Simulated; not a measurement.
# HfS2 on SnS2: bands of a van der Waals stack, part 3 of 3

Aim: the bands of HfS2 on SnS2, sorted by sheet, and how their edges line up.

DFT, PBE, plane-wave PAW, default files, scalar-relativistic (the session's first sound run).

So far, gap on the k-mesh (eV): step 2 (relaxation) 1.15.

**3. Bands by sheet (continued)**

Regions along c: top from 11.5 to 22.7 Å, bottom from 0.2 to 11.5 Å.

States with weight above 0.08 nearest the zero at K of the zone, within the window kept, -5.4 to 3.6 eV (levels that the program groups as degenerate share a row):

```tsv
E (eV)	weight, total	weight, top	weight, bottom
-3.58	1.00	0.05	0.95
-3.38	1.00	0.95	0.05
-3.34	1.00	1.00	0.00
-1.93	1.00	0.84	0.16
-1.77	1.00	1.00	0.00
-1.72	1.00	0.99	0.01
-1.08	1.00	0.01	0.99
-0.95	1.00	0.15	0.85
2.23	1.00	0.01	0.99
2.77	1.00	1.00	0.00
```

States with weight above 0.08 nearest the zero at Γ of the zone, within the window kept, -5.4 to 3.6 eV (levels that the program groups as degenerate share a row):

```tsv
E (eV)	weight, total	weight, top	weight, bottom
-2.63	2.00	2.00	0.00
-1.44	1.00	0.22	0.78
-0.88	2.00	0.00	2.00
-0.62	1.00	0.78	0.22
-0.51	2.00	0.01	2.00
0.00	2.00	1.99	0.01
2.07	1.00	0.05	0.95
2.09	2.00	2.00	0.00
2.91	1.00	0.96	0.04
3.46	1.00	0.00	1.00
```

States with weight above 0.08 nearest the zero at M of the zone, within the window kept, -5.4 to 3.6 eV (levels that the program groups as degenerate share a row):

```tsv
E (eV)	weight, total	weight, top	weight, bottom
-2.63	1.00	0.00	1.00
-2.55	1.00	0.26	0.74
-2.38	1.00	1.00	0.00
-2.14	1.00	0.78	0.22
-1.32	1.00	0.76	0.24
-1.06	1.00	0.99	0.01
-0.81	1.00	0.25	0.75
-0.68	1.00	0.01	0.99
1.15	1.00	0.01	0.99
1.36	1.00	0.99	0.01
```

The largest force component on a free atom is 0.082 eV/Å. The relaxation held a dispersion term that this run leaves out, so the two needn't agree; the term doesn't enter the levels.

**4. With spin–orbit coupling**

This step: DFT, PBE, plane-wave PAW, default files, with spin-orbit coupling.

Spin–orbit coupling splits and shifts levels of heavy atoms, so the bands are solved again with spinors.

The input, input.yaml:

```yaml
crystal:
  lattice:
    - [3.65775553, 0.0, 0.0]
    - [-1.828877765, 3.1677092098, 0.0]
    - [0.0, 0.0, 22.9308705265]
  atoms:
    - { symbol: S, position: [0.3333333333, 0.6666666667, 0.7037008529] }
    - { symbol: Hf, position: [0.0, 0.0, 0.6410320584] }
    - { symbol: S, position: [0.6666666667, 0.3333333333, 0.5785690957] }
    - { symbol: S, position: [0.6666666667, 0.3333333333, 0.4250556141] }
    - { symbol: Sn, position: [0.3333333333, 0.6666666667, 0.3603077744] }
    - { symbol: S, position: [0.0, 0.0, 0.2954801574] }
kpoints:
  mp_grid: { grid: [12, 12, 1] }
  band_path:
    path:
      - [0.3333333333333, 0.3333333333333, 0.0]
      - [0.0, 0.0, 0.0]
      - [0.5, 0.0, 0.0]
      - [0.3333333333333, 0.3333333333333, 0.0]
    npoints: 20
scf:
  occupations: { method: fermi_dirac, width: 0.02 }
  n_extra_bands: 16
hamiltonian:
  xc: pbe
  pseudopotentials: { kind: paw_fr }
output:
  forces: true
  write_potential: true
  volumetric_format: []
  fatbands: true
efield:
  axis: 3
  dipole_correction: true
magnetization:
  noncollinear: true
  spin_orbit: true
```

Command:

```
> dft run input.yaml --threads 8 --pin off --max-ram 14336MiB --backend cpu --events-out ev --progress --plain --runs-dir out
```

Numbers of over 12 decimals in the logs are rounded to 6 here.

The log of the run:

```text
[...]
non-collinear run that drives no moment, with spin-orbit: no starting moment large enough to seed its density (crystal.atoms[].spin), no starting occupations that ask for one, no magnetisation constraint and no magnetic field, so the semilocal B_xc is pinned to zero
Crystal: 6 atoms, lattice volume = 265.693 Å³
Basis set: ecut = 420 eV, 5165 PW (Γ), exchange–correlation on 50×50×320 points (8 copies of the dense FFT grid, shifted against one another)
Bands: 80, of which v1, the nominal top of the filled ones, is band 64 counted from 1 (63 counted from 0)
Symmetry: 6 space group operations + 6 with time reversal
[...]
k-points: 19 of 144 (time reversal used)
Projection manifold: j_resolved (fully-relativistic pseudo-atomic orbitals)
[...]
SCF iter   1: F=—  HF=-25381.853679 eV  |F-HF|=—  |Δ(HF+E_count)|=         —  Δρ=3.45e-2  dr2=4.95e0  dr2_m=0.00e0 (ungated)  ethr=3.10e-3  |M|=0.00e0 ∫|m|=0.00e0 μB  |m|>n=0.0e0 m-floor=0.0e0 τ_xc=0.0e0  β_m=0.30  p=0.000 e·Å  D=6.38e-9 V/Å  ΔV_dip=-0.00 eV  dr2_dipole=3.41e-4  V_vac-E_F(+/−)=6.52/6.52 eV  ⟨swp⟩=7.7  Hψ=7692  notcnv=0  defer=42
[...]
spin=Noncollinear: Resta preconditioning applied to the charge; magnetization (m_x, m_y, m_z) channels mix plain (no charge-response kernel on spin).
SCF iter   2: F=—  HF=-25380.759478 eV  |F-HF|=—  |Δ(HF+E_count)|=    1.09e0  Δρ=2.06e-2  dr2=1.39e0  dr2_m=0.00e0 (ungated)  ethr=3.10e-3  |M|=0.00e0 ∫|m|=0.00e0 μB  |m|>n=0.0e0 m-floor=0.0e0 τ_xc=0.0e0  β_m=0.46  p=-0.003 e·Å  D=-1.97e-3 V/Å  ΔV_dip=0.05 eV  dr2_dipole=1.56e-4  V_vac-E_F(+/−)=6.46/6.42 eV  ⟨swp⟩=3.0  Hψ=2388  notcnv=0  defer=178
[...]
SCF iter  10: F=-25380.429899 eV  HF=-25380.429899 eV  |F-HF|=2.22e-8  |Δ(HF+E_count)|=   8.11e-7  Δρ=5.21e-6  dr2=8.28e-8  dr2_m=0.00e0 (ungated)  ethr=1.56e-10  |M|=0.00e0 ∫|m|=0.00e0 μB  |m|>n=0.0e0 m-floor=0.0e0 τ_xc=0.0e0  p=-0.006 e·Å  D=-4.22e-3 V/Å  ΔV_dip=0.10 eV  dr2_dipole=2.33e-8  V_vac-E_F(+/−)=5.84/5.75 eV  ⟨swp⟩=21.0  Hψ=14917  notcnv=0
SCF 1 converged in 10 iterations: F = -25380.429899 eV  dr2 = 8.28e-8
[...]
SCF converged after 10 iterations
Magnetization: |M| = 0.0000 μB,  M = (+0.0000, +0.0000, +0.0000) μB
Absolute magnetization: 0.0000 μB (∫|m|)
  site 0: m = (+0.0000, +0.0000, +0.0000) μB, |m| = 0.0000 μB  (R = 1.05 Å)
  site 1: m = (+0.0000, +0.0000, +0.0000) μB, |m| = 0.0000 μB  (R = 1.05 Å)
  site 2: m = (+0.0000, +0.0000, +0.0000) μB, |m| = 0.0000 μB  (R = 1.05 Å)
  site 3: m = (+0.0000, +0.0000, +0.0000) μB, |m| = 0.0000 μB  (R = 1.06 Å)
  site 4: m = (+0.0000, +0.0000, +0.0000) μB, |m| = 0.0000 μB  (R = 1.06 Å)
  site 5: m = (+0.0000, +0.0000, +0.0000) μB, |m| = 0.0000 μB  (R = 1.07 Å)
Free energy (F): -25380.429899 eV
[...]
Internal energy: -25380.429899 eV  (E = F + TS)
E sigma→0 (E₀):  -25380.429899 eV
Fermi energy:    1.431491 eV
Dipole field:    D = -0.004041 V/Å  (p = -0.005933 e·Å, saw-weighted, corrected)
Work function:   Φ+ = 5.8409 eV   Φ− = 5.7482 eV
[...]
--- Forces (eV/Å), atoms counted from 1 ---
  atom   1  S     -0.00000000     0.00000000     0.06919212
  atom   2  Hf     0.00000000    -0.00000000     0.06358072
  atom   3  S      0.00000000    -0.00000000    -0.00719751
  atom   4  S      0.00000000    -0.00000000     0.00549306
  atom   5  Sn     0.00000000    -0.00000000    -0.05246844
  atom   6  S     -0.00000000     0.00000000    -0.07865471
  max |Σ_I F_I| component: 5.48e-5 eV/Å
--- Band table (eV; the first three rows and the last of 19) ---
  k-point 0: bands = [... 60 lower, 0.7637, 0.7637, 0.8988, 0.8988, 2.8702, 2.8702, 2.9284, 2.9284, ... 12 higher]
  k-point 1: bands = [... 60 lower, 0.3959, 0.4106, 0.6513, 0.6535, 2.9384, 2.9413, 3.1474, 3.1506, ... 12 higher]
  k-point 2: bands = [... 60 lower, 0.4131, 0.4132, 0.5404, 0.5407, 2.8105, 2.8132, 3.3892, 3.3906, ... 12 higher]
  k-point 18: bands = [... 60 lower, -0.2551, -0.2447, -0.1262, -0.1202, 3.0607, 3.0616, 3.5963, 3.5965, ... 12 higher]
```

Run time: 2.4 min. Hardware: 8 threads of Arm Neoverse N1, shared host; peak memory 3.3 GiB; 19 min of CPU time.

Numbers from this step:

| Quantity | Value |
| --- | --- |
| free energy | -25380.4299 eV |
| Fermi energy | 1.431 eV |
| gap on the k-mesh | 1.087 eV |
| gap on the path | 1.087 eV |
| least direct gap on the path | 1.834 eV |
| valence top on path | 0 eV |
| ionisation potential, upper face | 6.375 eV |
| upper vacuum level less the lowest empty level (Kohn–Sham affinity) | 5.288 eV |
| ionisation potential, lower face | 6.279 eV |

The electronic bands at the labelled points (eV, zero at the valence-band maximum; v1 is the highest filled band, c1 the lowest empty one):

```tsv
point	v4	v3	v2	v1	c1	c2	c3	c4
K	-1.15	-1.14	-1.02	-1.02	2.16	2.16	2.70	2.70
halfway	-0.92	-0.91	-0.46	-0.45	2.35	2.36	2.44	2.44
Γ	-0.14	-0.14	0.00	0.00	1.97	1.97	2.03	2.03
halfway	-0.56	-0.56	-0.43	-0.42	1.67	1.68	2.12	2.12
M	-0.87	-0.87	-0.75	-0.75	1.09	1.09	1.30	1.30
halfway	-1.20	-1.19	-0.87	-0.86	1.84	1.84	2.09	2.09
K	-1.15	-1.14	-1.02	-1.02	2.16	2.16	2.70	2.70
```

Of the projections kept (upper, lower, not projected), the largest for each band there; the rest of the weight can lie on other orbitals:

```tsv
point	v4	v3	v2	v1	c1	c2	c3	c4
K	lower 0.98	lower 0.98	lower 0.84	lower 0.84	lower 0.96	lower 0.96	upper 0.96	upper 0.96
Γ	upper 0.98	upper 0.98	upper 0.99	upper 0.99	upper 0.59	upper 0.59	upper 0.97	upper 0.97
M	lower 0.68	lower 0.68	lower 0.98	lower 0.98	lower 0.92	lower 0.92	upper 0.96	upper 0.96
K	lower 0.98	lower 0.98	lower 0.84	lower 0.84	lower 0.96	lower 0.96	upper 0.96	upper 0.96
```

Side by side:

```tsv
quantity	this run	base run	difference
ionisation potential, upper face (eV)	6.3754	6.4444	-0.0690
upper vacuum level less the lowest empty level (Kohn–Sham affinity) (eV)	5.2881	5.2939	-0.00580
gap on the k-mesh (eV)	1.0873	1.1504	-0.0631
```

The two runs differ clearly in the gap on the k-mesh: 1.09 eV against 1.15 eV.

**5. Outcome**

| Property | Result |
| --- | --- |
| least gap of the main run, on its meshes and path | 1.15 eV |
| ionisation potential, upper and lower face | 6.44 and 6.35 eV |
| strongest listed peak within 13 eV of the zero, at 1486.7 eV | 11.9 eV binding, mostly Hf 4f |
| strongest listed peak within 13 eV of the zero, at 21.2 eV | 2.4 eV binding, mostly Hf 5d |
| Hf 5d centre of the filled part | -4.08 eV (2.6 states an atom) |

What this shows: HfS2 on SnS2 has a gap of 1.15 eV without spin–orbit coupling and 1.09 eV with it. The valence top lies on HfS2 and the conduction bottom on SnS2, a staggered (type II) alignment that parts electrons from holes. At 21.2 eV the valence spectrum has its highest listed peaks within 9.85 eV at 1.2 eV (S 3p), 2.4 eV (Hf 5d) and 3.2 eV (mixed, S 3p leading). At 1486.7 eV the valence spectrum has its highest listed peak within 13 eV at 11.9 eV (Hf 4f). The shell named is the one with most of the intensity, cross sections included, not always the one with most states there. In the main run, from 1486.7 eV towards hard X-rays the S 3s share grows by 15 points, as its cross section falls more slowly with photon energy than those of the shells it gains on. With spin-orbit coupling on, the ionisation potential moves from 6.44 to 6.38 eV. Semilocal functionals put filled localised shells such as Hf 4f too near the top of the filled states. Semilocal Kohn–Sham gaps are too small. Each sheet is strained by 0.5 % to share the cell, which shifts its band edges from those of the free sheet.

[Logs are printed without paths, hosts, clocks, repeated set-up lines and the standing remarks that a program may print on its own settings, such as how far it seeks lower states.]

[Hosts, paths, dates, database ids (printed as entryN), source tags and the programs' standing remarks are cut or masked in the printed files.]

[Maps of the electrostatic potential energy from the program leave out the sawtooth potential of an applied field or a dipole correction, so their vacuum need not be flat; work functions include it.]
